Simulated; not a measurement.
# NaNiCl3 (cubic perovskite) (Pm-3m): Hubbard U and Hund's J by constrained RPA

Wanted: the parameters of a Hubbard-Kanamori model for NaNiCl3 (cubic perovskite) (Pm-3m).

Method: non-magnetic PBEsol, then constrained RPA, plane waves, PAW.

The structure was built from a prototype and need not be the compound's stable phase.

## Step 1: Set-up

It takes space group Pm-3m (No. 221, cubic). The conventional cell has a = 4.621 Å, b = 4.621 Å, c = 4.621 Å, α = 90.00°, β = 90.00°, γ = 90.00°. Nearest to Na lie 12 Cl at 3.27 Å. Ni has 6 Cl at 2.31 Å nearest. Nearest to Cl lie 2 Ni at 2.31 Å and 4 Na at 3.27 Å. Farther neighbours and most contacts between anions are not listed.

The structure was relaxed with PBEsol. The structure type comes from a generator and need not be one that this composition takes. The structure was generated from a model, not taken from a measurement. The runs that relaxed it are not among those shown. The program's search for lower electronic states was switched off, so nothing shows that the state found is the lowest. The default PAW set here is soft_2. Its files were made with PBE.

## Step 2: PBEsol bands and orbital weights

This step: DFT, PBEsol, plane waves, PAW.

Input file input.yaml:

```yaml
crystal:
  lattice:
    - [0.0, -4.6208549, 0.0]
    - [0.0, 0.0, 4.6208549]
    - [-4.6208549, 0.0, 0.0]
  atoms:
    - { symbol: Na, position: [0.0, 0.0, 0.0] }
    - { symbol: Ni, position: [0.5, 0.5, 0.5] }
    - { symbol: Cl, position: [0.5, 0.5, 0.0] }
    - { symbol: Cl, position: [0.5, 0.0, 0.5] }
    - { symbol: Cl, position: [0.0, 0.5, 0.5] }
kpoints:
  mp_grid: { grid: [6, 6, 6] }
  band_path:
    path:
      - [[0.0, 0.0, 0.0], [0.0, 0.5, 0.0], [0.5, 0.5, 0.0], [0.0, 0.0, 0.0], [0.5, 0.5, 0.5], [0.0, 0.5, 0.0]]
      - [[0.5, 0.5, 0.5], [0.5, 0.5, 0.0]]
    npoints: 10
hamiltonian:
  xc: pbesol
scf:
  occupations: { method: gaussian, width: 0.08 }
  n_extra_bands: 19
  max_iter: 150
  lower_state_search: "off"
output:
  eigenvalues: true
  forces: true
  stress: true
  fatbands: true
  write_density: true
  write_potential: true
  elf: true
  volumetric_format: npy
```

The run is started by

```sh
> dft run input.yaml --threads 4 --pin off --max-ram 9216MiB --backend cpu --events-out ev --progress --plain --runs-dir out
```

Numbers of over 12 decimals in the logs are rounded to 6 here.

The log of the run:

```text
scf.n_extra_bands = 19 over 24 filled bands (N_el = 48.0): the run solves 43 bands
Engine: dft, x86_64-unknown-linux-gnu
Pseudopotentials: kind: paw
Pseudopotential: Na, paw, valence charge 9, recommended cutoff 420 eV (normal), Na.paw
Pseudopotential: Ni, paw, valence charge 18, recommended cutoff 420 eV (normal), Ni.paw
Pseudopotential: Cl, paw, valence charge 7, recommended cutoff 420 eV (normal), Cl.paw
Functional definition: PBEsol
  exchange = pbesol_x
  correlation = pbesol_c
Crystal: 5 atoms, lattice volume = 98.666 Å³
Basis set: ecut = 420 eV, 1935 PW (Γ), exchange–correlation on 64×64×64 points (8 copies of the dense FFT grid, shifted against one another)
Bands: 43, of which v1, the nominal top of the filled ones, is band 24 counted from 1 (23 counted from 0)
Symmetry: 48 space group operations
Space group: Pm-3m (ITA 221), of the structure as read, at distance tolerance 4.6e-5 Å
k-points: 20 of 216
Non-local potential: Na, projectors of the file, l = 0: 3, l = 1: 2, l = 2: 1
Non-local potential: Ni, projectors of the file, l = 0: 3, l = 1: 2, l = 2: 3, l = 3: 1
Non-local potential: Cl, projectors of the file, l = 0: 2, l = 1: 2, l = 2: 2
PAW form: soft (Blöchl's): semilocal exchange-correlation on the pseudo side does not see the compensation charge
PAW frozen core: Na, regenerated for the run's functional, and the local potential with it (the file was generated under x = pbe(κ = 0.804, μ = 0.219515), c = pbe(β = 0.066725))
PAW frozen core: Ni, regenerated for the run's functional, and the local potential with it (the file was generated under x = pbe(κ = 0.804, μ = 0.219515), c = pbe(β = 0.066725))
PAW frozen core: Cl, regenerated for the run's functional, and the local potential with it (the file was generated under x = pbe(κ = 0.804, μ = 0.219515), c = pbe(β = 0.066725))
PAW one-centre angular grid: Na, 110 points (default); XC on 64 Gauss nodes
PAW one-centre angular grid: Ni, 590 points (default); XC on 64 Gauss nodes
PAW one-centre angular grid: Cl, 110 points (default); XC on 64 Gauss nodes
Initial density: superposition of atomic densities (neutral atoms: chi_scale 0, normalization atom), corrected by the library's trained network
Initial wavefunctions: pseudopotential atomic-orbital guess
Functional: x = pbesol(κ = 0.804, μ = 0.123457), c = pbesol(β = 0.046)
SCF iter   1: F=—  HF=-10468.075119 eV  |F-HF|=—  |Δ(HF+E_count)|=         —  Δρ=5.60e-3  dr2=2.27e-2  ethr=1.77e-3  ⟨swp⟩=5.2  Hψ=3632  notcnv=0  defer=192
preconditioner: auto → LDOS  [insulator: Δε(μ)=0.293 eV  Ē_g=17.902 eV  σ=0.080 eV  W_gap=0.78  n_scr=26 (ndim 8)  ℏωp=23.0 eV  f_vac=0.086  D(μ)=2.17/eV (n_scr^D=18)  ε∞_Penn≈2.7  β→1.0]
SCF iter   2: F=—  HF=-10468.074606 eV  |F-HF|=—  |Δ(HF+E_count)|=   5.13e-4  Δρ=5.94e-3  dr2=2.06e-2  ethr=4.73e-5  ⟨swp⟩=2.0  Hψ=1634  notcnv=0  defer=244
SCF iter   3: F=—  HF=-10468.067856 eV  |F-HF|=—  |Δ(HF+E_count)|=   6.75e-3  Δρ=1.46e-3  dr2=1.17e-3  ethr=4.28e-5  ⟨swp⟩=2.0  Hψ=1169  notcnv=0  defer=244
SCF iter   4: F=—  HF=-10468.067636 eV  |F-HF|=—  |Δ(HF+E_count)|=   2.20e-4  Δρ=4.02e-4  dr2=1.09e-4  ethr=2.44e-6  ⟨swp⟩=2.1  Hψ=736  notcnv=0  defer=244
SCF iter   5: F=—  HF=-10468.067627 eV  |F-HF|=—  |Δ(HF+E_count)|=   8.63e-6  Δρ=2.80e-4  dr2=5.25e-5  ethr=2.28e-7  ⟨swp⟩=1.1  Hψ=628  notcnv=0  defer=244
SCF iter   6: F=—  HF=-10468.067547 eV  |F-HF|=—  |Δ(HF+E_count)|=   7.98e-5  Δρ=9.11e-5  dr2=5.22e-6  ethr=1.09e-7  ⟨swp⟩=2.0  Hψ=688  notcnv=0  defer=244
SCF iter   7: F=-10468.067547 eV  HF=-10468.067547 eV  |F-HF|=1.97e-8  |Δ(HF+E_count)|=   5.30e-7  Δρ=6.74e-6  dr2=8.77e-9  ethr=2.08e-10  ⟨swp⟩=14.9  Hψ=6778  notcnv=0
SCF 1 converged in 7 iterations: F = -10468.067547 eV  dr2 = 8.77e-9
  greatest PAW one-centre occupation: 1.001 electrons in one spin orbital (limit 2), on the Ni atom at site 1 (counted from 0), in its partial waves of l = 1
NSCF: frozen V_eff on 62 k-points
SCF converged after 7 iterations
Free energy (F): -10468.067547 eV
Harris-Foulkes:  -10468.067547 eV  (|F-HF|=1.97e-8)
Internal energy: -10468.060588 eV  (E = F + TS)
E sigma→0 (E₀):  -10468.064068 eV
Entropy (-TS):   -0.006958 eV (-1.392 meV/atom)
Fermi energy:    5.200696 eV
--- Per-component energies (eV) ---
  E_band       = -730.054440
  E_kinetic    = 886.589371
  E_local      = -7452.667559  (includes V_loc(G=0)·N_el)
  E_nonlocal   = 847.072184
  E_hartree    = 3037.204085
  E_xc         = -439.627219
  E_vxc        = -521.643208  (∫ρ·V_xc dr)
  E_paw        = -3779.044570  (= ΣΔE_a)
  E_vpaw       = -563.811772  (= ΣTr[D̂ρ^β])
  E_aug_tail   = 0.000724  (compensation charges beyond the density's cutoff)
  E_ewald      = -3568.074883
  E_core_change = 0.487279  (= ΣΔE_core)
  E_smearing   = -0.006958  (= −TS)
  E_closure    = 0.000000  (closes the sum)
  Σ components = -10468.067547   (vs F -10468.067547, Δ=0.00e0)
--- Forces (eV/Å), atoms counted from 1 ---
  atom   1  Na     0.00000000    -0.00000000    -0.00000000
  atom   2  Ni    -0.00000000     0.00000000    -0.00000000
  atom   3  Cl    -0.00000000     0.00000000     0.00000000
  atom   4  Cl    -0.00000000     0.00000000     0.00000000
  atom   5  Cl    -0.00000000     0.00000000     0.00000000
  max |Σ_I F_I| component: 7.97e-29 eV/Å
--- Stress (GPa, compression-positive) ---
       -0.240744       0.000000       0.000000
        0.000000      -0.240744       0.000000
        0.000000       0.000000      -0.240744
  P = ⅓ Tr σ = -0.2407 GPa (-2.407 kbar)
--- Band table (eV; the first three rows and the last of 20) ---
  k-point 0: bands = [... 20 lower, 3.8397, 3.8397, 3.8397, 4.1362, 4.1362, 8.0635, 9.0062, 12.1735, ... 15 higher]
  k-point 1: bands = [... 20 lower, 3.8424, 4.1372, 4.2389, 4.2389, 4.6094, 8.4648, 9.5722, 12.1777, ... 15 higher]
  k-point 2: bands = [... 20 lower, 3.8477, 4.1388, 4.6124, 4.6124, 4.9774, 9.5544, 10.9203, 11.8724, ... 15 higher]
  k-point 19: bands = [... 20 lower, 4.7385, 4.7385, 4.7385, 7.0345, 7.0345, 9.1038, 11.8118, 11.8118, ... 15 higher]
```

Wall time 2 s (4 threads of Intel Xeon 6975P-C (Granite Rapids), shared host); peak memory 0.53 GiB.

In the SCF lines HF is the Harris–Foulkes energy and dr2 the Hartree energy of the density residual, in eV; the loop may stop once dr2 is under the threshold and the program's other checks hold. Hψ counts applications of the Hamiltonian.

This step gave:

| Quantity | Value |
| --- | --- |
| pressure | -0.2407 GPa |

Electronic bands along the path, in eV, zero at the Fermi level:

```csv
point,band 21,band 22,band 23,band 24,band 25,band 26,band 27,band 28
Γ,-1.36,-1.36,-1.36,-1.06,-1.06,2.86,3.81,6.97
halfway,-1.36,-1.06,-0.75,-0.75,-0.37,3.74,4.99,6.90
X,-1.35,-1.06,-0.46,-0.46,-0.11,5.66,5.71,6.79
halfway,-0.77,-0.74,-0.50,-0.45,0.88,5.93,6.44,7.27
M,-0.73,-0.49,-0.45,-0.45,1.82,6.09,7.19,7.82
halfway,-0.82,-0.75,-0.74,-0.71,0.41,4.46,5.69,7.46
Γ,-1.36,-1.36,-1.36,-1.06,-1.06,2.86,3.81,6.97
halfway,-0.79,-0.69,-0.69,0.38,0.38,4.95,5.88,6.66
R,-0.46,-0.46,-0.46,1.83,1.83,3.90,6.61,6.61
halfway,-0.73,-0.50,-0.48,0.31,1.05,5.19,6.96,7.19
X,-1.35,-1.06,-0.46,-0.46,-0.11,5.66,5.71,6.79
jump to R,-0.46,-0.46,-0.46,1.83,1.83,3.90,6.61,6.61
halfway,-0.48,-0.48,-0.48,0.54,1.83,4.62,7.24,7.24
M,-0.73,-0.49,-0.45,-0.45,1.82,6.09,7.19,7.82
```

Of the projections kept (Ni 3d, Cl 3p), the largest for each band there; the rest of the weight can lie on other orbitals:

```
point     band 21     band 22     band 23     band 24     band 25     band 26     band 27     band 28
    Γ  Ni 3d 0.98  Ni 3d 0.98  Ni 3d 0.98  Ni 3d 0.95  Ni 3d 0.95           -           -           -
    X  Ni 3d 0.98  Ni 3d 0.95  Ni 3d 0.75  Ni 3d 0.75  Ni 3d 0.70  Ni 3d 0.01  Cl 3p 0.13  Cl 3p 0.20
    M  Ni 3d 0.86  Ni 3d 0.87  Ni 3d 0.74  Ni 3d 0.74  Ni 3d 0.53  Cl 3p 0.09           -  Cl 3p 0.01
    Γ  Ni 3d 0.98  Ni 3d 0.98  Ni 3d 0.98  Ni 3d 0.95  Ni 3d 0.95           -           -           -
    R  Ni 3d 0.86  Ni 3d 0.86  Ni 3d 0.86  Ni 3d 0.53  Ni 3d 0.53           -           -           -
    X  Ni 3d 0.98  Ni 3d 0.95  Ni 3d 0.75  Ni 3d 0.75  Ni 3d 0.70  Ni 3d 0.01  Cl 3p 0.13  Cl 3p 0.20
```

Valence density in the ac plane at fractional y = 0.500, with atoms of Ni and Cl within 0.2 Å of it. It is the smooth field of the valence electrons, not physical close to the nuclei.

Values in e/Å³, 14 rows by 14 columns, each cell a mean:
```
 0  0  0  0  1  1  1  1  2  1  0  0  0  0
 0  0  0  0  0  1  1  1  1  1  0  0  0  0
 0  0  0  0  0  0  1  1  1  0  0  0  0  0
 0  0  0  0  0  0  0  0  0  0  0  0  0  0
 1  1  1  0  0  1  1  2  1  0  0  0  1  1
 1  2  1  0  0  2 10 16  6  1  0  1  1  2
 0  1  1  1  1  5 28 47 16  2  0  1  1  1
 1  2  1  1  1  4 18 28 10  1  0  1  1  1
 2  1  1  0  0  1  4  5  2  1  0  0  1  1
 1  1  0  0  0  0  1  1  0  0  0  0  0  1
 0  0  0  0  0  0  1  1  0  0  0  0  0  0
 0  0  0  0  0  1  1  1  1  1  0  0  0  0
 0  0  0  0  1  1  2  1  2  1  0  0  0  0
 0  0  0  0  1  2  1  0  1  1  0  0  0  0
```
Columns run along a (4.6 Å), rows up along c (4.6 Å). Atoms in or near the plane, at fractional coordinates: Ni at (0.50, 0.50), Cl at (0.50, 0.00), Cl at (0.00, 0.50).

ELF in the ac plane at fractional y = 0.500, with atoms of Ni and Cl within 0.2 Å of it. It is the smooth field of the valence electrons, not physical close to the nuclei.

Values, 14 rows by 14 columns, each cell a mean:
```
0.02 0.03 0.18 0.62 0.85 0.85 0.65 0.49 0.76 0.87 0.79 0.42 0.09 0.02
0.12 0.07 0.07 0.33 0.69 0.81 0.80 0.77 0.81 0.79 0.56 0.18 0.06 0.09
0.51 0.32 0.11 0.11 0.35 0.59 0.70 0.72 0.67 0.51 0.22 0.08 0.18 0.42
0.83 0.72 0.42 0.13 0.13 0.20 0.24 0.25 0.23 0.17 0.11 0.22 0.56 0.79
0.88 0.85 0.71 0.33 0.13 0.16 0.18 0.18 0.18 0.14 0.17 0.51 0.79 0.87
0.71 0.79 0.79 0.48 0.16 0.24 0.38 0.41 0.33 0.18 0.23 0.67 0.81 0.76
0.31 0.63 0.80 0.55 0.16 0.25 0.54 0.66 0.41 0.18 0.25 0.72 0.77 0.49
0.54 0.73 0.80 0.52 0.16 0.25 0.46 0.54 0.38 0.18 0.24 0.70 0.80 0.65
0.85 0.85 0.76 0.40 0.14 0.19 0.25 0.25 0.24 0.16 0.20 0.59 0.81 0.85
0.87 0.80 0.57 0.21 0.12 0.14 0.16 0.16 0.16 0.13 0.13 0.35 0.69 0.85
0.69 0.51 0.21 0.09 0.21 0.40 0.52 0.55 0.48 0.33 0.13 0.11 0.33 0.62
0.24 0.13 0.07 0.21 0.57 0.76 0.80 0.80 0.79 0.71 0.42 0.11 0.07 0.18
0.04 0.04 0.13 0.51 0.80 0.85 0.73 0.63 0.79 0.85 0.72 0.32 0.07 0.03
0.01 0.04 0.24 0.69 0.87 0.85 0.54 0.31 0.71 0.88 0.83 0.51 0.12 0.02
```
Columns run along a (4.6 Å), rows up along c (4.6 Å). Atoms in or near the plane, at fractional coordinates: Ni at (0.50, 0.50), Cl at (0.50, 0.00), Cl at (0.00, 0.50).

## Step 3: Constrained RPA: Ni d, bands v4 to c1, 4×4×4 mesh, medium accuracy

Constrained RPA screens the interaction with every transition except those inside the target bands, which a later many-body model would treat itself.

This step: constrained RPA on PBEsol, plane waves, PAW.

input.yaml, the sections that differ from step 2:

```yaml
kpoints:
  mp_grid: { grid: [6, 6, 6] }
output:
  crpa:
    kmesh: [4, 4, 4]
    target_bands: [v4, c1]
    projections: [{ species: Ni, l: d, shell: 3 }]
  local_orbitals:
    kmesh: [8, 8, 8]
    orbitals: [{ species: Ni, l: d, shell: 3 }]
    window: { bands: [v4, c1] }
    seedname: lo
# crystal, hamiltonian, scf: as in step 2
```

The log of the run:

```text
[...]
Crystal: 5 atoms, lattice volume = 98.666 Å³
Basis set: ecut = 420 eV, 1935 PW (Γ)
Bands: 43, of which v1, the nominal top of the filled ones, is band 24 counted from 1 (23 counted from 0)
Symmetry: 48 space group operations
[...]
k-points: 20 of 216
[...]
SCF iter   1: F=—  HF=-10468.075059 eV  |F-HF|=—  |Δ(HF+E_count)|=         —  Δρ=5.60e-3  dr2=2.27e-2  ethr=1.77e-3  ⟨swp⟩=5.2  Hψ=3632  notcnv=0  defer=192
[...]
SCF iter   7: F=-10468.067577 eV  HF=-10468.067577 eV  |F-HF|=1.92e-8  |Δ(HF+E_count)|=   5.49e-7  Δρ=6.50e-6  dr2=8.26e-9  ethr=2.08e-10  ⟨swp⟩=9.9  Hψ=4556  notcnv=0
SCF 1 converged in 7 iterations: F = -10468.067577 eV  dr2 = 8.26e-9
[...]
NSCF: frozen V_eff on 38 k-points
[...]
cRPA screening: q 1/64
cRPA screening: q 2/64
cRPA screening: q 8/64 (q-point 3)
cRPA screening: q 11/64 (q-point 6)
cRPA screening: q 23/64 (q-point 7)
cRPA screening: q 35/64 (q-point 11)
cRPA screening: q 38/64 (q-point 22)
cRPA screening: q 46/64 (q-point 23)
cRPA screening: q 58/64 (q-point 27)
cRPA screening: q 64/64 (q-point 43)
SCF converged after 7 iterations
Free energy (F): -10468.067577 eV
[...]
Internal energy: -10468.060619 eV  (E = F + TS)
E sigma→0 (E₀):  -10468.064098 eV
Entropy (-TS):   -0.006958 eV (-1.392 meV/atom)
Fermi energy:    5.200628 eV
[...]
--- Band table (eV; the first three rows and the last of 20) ---
  k-point 0: bands = [... 20 lower, 3.8397, 3.8397, 3.8397, 4.1362, 4.1362, 8.0634, 9.0061, 12.1734, ... 15 higher]
  k-point 1: bands = [... 20 lower, 3.8423, 4.1371, 4.2388, 4.2388, 4.6093, 8.4647, 9.5722, 12.1775, ... 15 higher]
  k-point 2: bands = [... 20 lower, 3.8476, 4.1388, 4.6124, 4.6124, 4.9773, 9.5541, 10.9203, 11.8722, ... 15 higher]
  k-point 19: bands = [... 20 lower, 4.7384, 4.7384, 4.7384, 7.0344, 7.0344, 9.1035, 11.8117, 11.8117, ... 15 higher]
--- cRPA (band scheme, projected local orbitals): target bands 21..25 (1-based), 5 Wannier function(s), 4×4×4 mesh, 50 bands' worth read of 55 solved, ecut_chi 136.0 eV, v(q+G=0) probe_charge, pair densities all_electron ---
  bands read: the sum over 50 bands ends inside a degenerate multiplet in 5 slots, whose members it reads at an even weight; the widest, k=0: bands 50 to 52 (counted from 1) at 1/3 each
  χ-basis size per q: N_G = 350..368
  window electrons = 8.0000, filled by tetrahedron_uncorrected; constrained ε̄⁻¹(q = 0, 0) head = 0.298985; min gauge Gram eig = 0.5268
  Kanamori averages over each shell's own Wannier functions (sites counted from 0, functions from 1):
    Site 1, 3D, 5 of 5 d orbitals (Wannier functions 1, 2, 3, 4, 5; wannier90's mr 1, 2, 3, 4, 5):
      screened: U = 4.3741 eV, U' = 3.4125 eV, J = 0.4676 eV
      screened d-shell averages: U_bar = F0 = 3.6048 eV, J_bar = 0.6599 eV
      screened, to within: U = 4.8e-3 eV, U' = 4.8e-3 eV, J = 6.3e-4 eV
      screened d-shell averages, to within: U_bar = 3.8e-3 eV, J_bar = 8.9e-4 eV
      bare: V = 18.4056 eV, V' = 17.1524 eV, J = 0.5887 eV
      bare d-shell averages: V_bar = F0 = 17.4030 eV, J_bar = 0.8394 eV
  Hermiticity witness max|P − P†| over intra, direct and exchange elements: 1.24e-14 eV (screened), 7.74e-19 eV (bare)
  Reality witness max|Im| over intra, direct and exchange elements: 1.03e-17 eV (screened), 4.80e-17 eV (bare)
```

The job ended after 64 s (4 threads; peak memory 0.77 GiB).

Numbers from this step:

* U: 4.374 eV
* U prime (inter-orbital): 3.412 eV
* J: 0.4676 eV
* bare V: 18.41 eV
* bare J: 0.5887 eV
* stated bound on U: 0.004755 eV
* U over bare V: 0.2376
* electrons in the window: 8.000
* head of the constrained inverse dielectric matrix: 0.2990
* least eigenvalue of the projection's overlap: 0.5268
* target functions: 5
* bands in the sums: 50
* r.m.s. miss of the model bands: 0.004998 eV
* width of the target bands: 3.195 eV
* weight of the projected orbitals in the window: 0.7684

On the Ni d shell, screening brings the on-site interaction from 18.4 eV down to U = 4.37 eV.

Kanamori averages over each shell's functions. Crpa shells, by row:

```csv
site,element,shell,orbitals,U (eV),U' (eV),J (eV),bare V (eV),bare V' (eV),bare J (eV),bound on U (eV)
2,Ni,3D,5,4.374,3.412,0.4676,18.41,17.15,0.5887,0.004755
```

Density-density elements U_iijj, eV. U matrix, by row:

```
   orbital  Ni2 dz2  Ni2 dxz  Ni2 dyz  Ni2 dx2-y2  Ni2 dxy
   Ni2 dz2    4.001    3.546    3.546       2.977    3.171
   Ni2 dxz    3.546    4.622     3.54       3.296     3.54
   Ni2 dyz    3.546     3.54    4.622       3.296     3.54
Ni2 dx2-y2    2.977    3.296    3.296       4.001    3.671
   Ni2 dxy    3.171     3.54     3.54       3.671    4.622
```

Exchange elements U_ijji, eV. J matrix, by row:

| orbital | Ni2 dz2 | Ni2 dxz | Ni2 dyz | Ni2 dx2-y2 | Ni2 dxy |
| --- | --- | --- | --- | --- | --- |
| Ni2 dz2 | - | 0.367 | 0.367 | 0.512 | 0.544 |
| Ni2 dxz | 0.367 | - | 0.537 | 0.485 | 0.537 |
| Ni2 dyz | 0.367 | 0.537 | - | 0.485 | 0.537 |
| Ni2 dx2-y2 | 0.512 | 0.485 | 0.485 | - | 0.307 |
| Ni2 dxy | 0.544 | 0.537 | 0.537 | 0.307 | - |

Projected local orbitals of the target window. Electronic bands along the path, in eV, zero at the Fermi level; # counts the bands kept:

| point | #1 | #2 | #3 | #4 | #5 |
| --- | --- | --- | --- | --- | --- |
| Γ | -1.36 | -1.36 | -1.36 | -1.06 | -1.06 |
| halfway | -1.36 | -1.06 | -0.75 | -0.75 | -0.37 |
| X | -1.35 | -1.06 | -0.46 | -0.46 | -0.11 |
| halfway | -0.77 | -0.74 | -0.50 | -0.45 | 0.88 |
| M | -0.73 | -0.49 | -0.45 | -0.45 | 1.82 |
| halfway | -0.82 | -0.75 | -0.74 | -0.71 | 0.41 |
| Γ | -1.36 | -1.36 | -1.36 | -1.06 | -1.06 |
| halfway | -0.79 | -0.69 | -0.69 | 0.38 | 0.38 |
| R | -0.46 | -0.46 | -0.46 | 1.83 | 1.83 |
| halfway | -0.73 | -0.50 | -0.48 | 0.31 | 1.05 |
| X | -1.35 | -1.06 | -0.46 | -0.46 | -0.11 |
| jump to R | -0.46 | -0.46 | -0.46 | 1.83 | 1.83 |
| halfway | -0.48 | -0.48 | -0.48 | 0.54 | 1.83 |
| M | -0.73 | -0.49 | -0.45 | -0.45 | 1.82 |

The same for Kohn-Sham, solved directly:

```
point     #1     #2     #3     #4     #5
    Γ  -1.36  -1.36  -1.36  -1.06  -1.06
    X  -1.35  -1.06  -0.46  -0.46  -0.11
    M  -0.73  -0.49  -0.45  -0.45   1.82
    Γ  -1.36  -1.36  -1.36  -1.06  -1.06
    R  -0.46  -0.46  -0.46   1.83   1.83
    X  -1.35  -1.06  -0.46  -0.46  -0.11
    R  -0.46  -0.46  -0.46   1.83   1.83
    M  -0.73  -0.49  -0.45  -0.45   1.82
```

The first set of electronic bands as a text plot (rows in eV):

```
    1.8 |              **                    ****         *******
    1.6 |             *                          *
    1.5 |            *   *                  *    **
    1.4 |                                          *
    1.2 |           *                                      *
    1.1 |                 *                *      * *
    1.0 |                                                   *
    0.8 |                  **
    0.7 |                                **        * *
    0.6 |          *                                         *
    0.4 |                    *          *             *
    0.3 |         *                                 *
    0.2 |                                              *
    0.0 |                     *        *
   -0.1 |      ***                                   *  **
   -0.2 |    **                                               *
   -0.4 |   *                  *     **               *
   -0.5 |      ************                **********************
   -0.6 |  * **     *     ***   *   *   ****       *            *
   -0.8 | * *      ************        **           *  *
   -0.9 |         **          **** * ***             *
   -1.0 |**********            * ** ***               ****
   -1.2 | *                     *   *
   -1.3 |*********               ***                    **
         Γ      X      M          Γ            R        X|R     M
```

Onsite levels, by row:

| orbital | level less Fermi level (eV) |
| --- | --- |
| Ni2 dz2 | 0.2082 |
| Ni2 dxz | -0.6582 |
| Ni2 dyz | -0.6582 |
| Ni2 dx2-y2 | 0.2082 |
| Ni2 dxy | -0.6582 |

Largest distinct elements between sites. Hoppings, by row:

```csv
from,to,cell,distance (Å),t (eV)
Ni2 dz2,Ni2 dz2,0 -1 0,4.621,-0.4533
Ni2 dx2-y2,Ni2 dx2-y2,0 0 1,4.621,-0.3407
Ni2 dz2,Ni2 dx2-y2,-1 0 0,4.621,-0.195
Ni2 dz2,Ni2 dz2,-1 0 0,4.621,-0.1155
Ni2 dxz,Ni2 dxz,0 1 0,4.621,-0.083
Ni2 dx2-y2,Ni2 dx2-y2,1 0 1,6.535,0.0792
Ni2 dyz,Ni2 dyz,1 1 0,6.535,-0.0543
Ni2 dz2,Ni2 dz2,-1 -1 0,6.535,0.0526
Ni2 dz2,Ni2 dz2,0 2 0,9.242,-0.0473
Ni2 dx2-y2,Ni2 dz2,-1 -1 0,6.535,0.046
Ni2 dx2-y2,Ni2 dx2-y2,0 0 -2,9.242,-0.0353
Ni2 dz2,Ni2 dz2,-1 0 -1,6.535,-0.0271
```

[end of part 1 of 2]

[Paths, hosts, dates, memory and timing lines, banners, echoed tables and standing remarks are left out of the program output.]

[Logs are printed without paths, hosts, clocks, repeated set-up lines and the standing remarks that a program may print on its own settings, such as how far it seeks lower states.]

[Runs of the session that timed out or met a known fault of the program may be left out.]

[Hosts, paths, dates, database ids (printed as entryN), source tags and the programs' standing remarks are cut or masked in the printed files.]
